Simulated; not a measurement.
Records of electronic-structure calculations.

```xyz
5
Lattice="3.804 0.000 0.000 0.000 3.804 0.000 0.000 0.000 3.804" Properties=species:S:1:pos:R:3 pbc="T T T" subject="Lattice dynamics of CaTiO3 (model cell, started as cubic perovskite with Ti in the octahedra)" method="DFT LDA, scalar-relativistic, plane waves, PAW; PAW set soft_1" program="unnamed code" settings_of_one_run="cutoff 420 eV, 8×8×8 k-mesh, 4×4×4 q-mesh, fixed occupations, PAW set soft 1" cost="4 runs, 3.2 min in all on 4 threads of AMD EPYC 9R45, shared host (the runs of this entry)" notes="The program’s warnings: vibrations at or below zero. The PAW files were made for PBE and serve the other functionals too. The starting cell was built on a prototype and not taken from a measurement, so the phase need not exist. With the macroscopic field of the longitudinal modes the top of the zone-centre spectrum lies at 859 cm⁻¹, against 615 cm⁻¹ without it. These are harmonic frequencies at zero temperature: anharmonic shifts, linewidths and thermal expansion are left out." space_group_after_relaxation_within_0p01_a="Pm-3m" volume_per_atom="11.0 Å³" gap_on_the_k_mesh="1.89 eV" highest_optical_mode_at_the_zone_centre_no_lo_to_term="615 cm⁻¹" top_of_the_zone_centre_spectrum_with_the_field="859 cm⁻¹" lowest_optical_zone_centre_mode="-147 cm⁻¹" mean_high_frequency_dielectric_constant="6.28" largest_born_charge_third_of_the_trace="7.28 e" lowest_mode_on_the_q_mesh_acoustic_modes_at_gamma_apart="-221 cm⁻¹" highest_frequency_on_the_path_or_at_a_solved_wavevector="918 cm⁻¹" imaginary_modes_on_the_4x4x4_q_mesh="yes"
Ca    0.000    0.000    0.000
Ti    1.902    1.902    1.902
O     1.902    1.902    0.000
O     1.902    0.000    1.902
O     0.000    1.902    1.902
```

[Logs are printed without paths, hosts, clocks, repeated set-up lines and the standing remarks that a program may print on its own settings, such as how far it seeks lower states.]

[Hosts, paths, dates, database ids (printed as entryN), source tags and the programs' standing remarks are cut or masked in the printed files.]
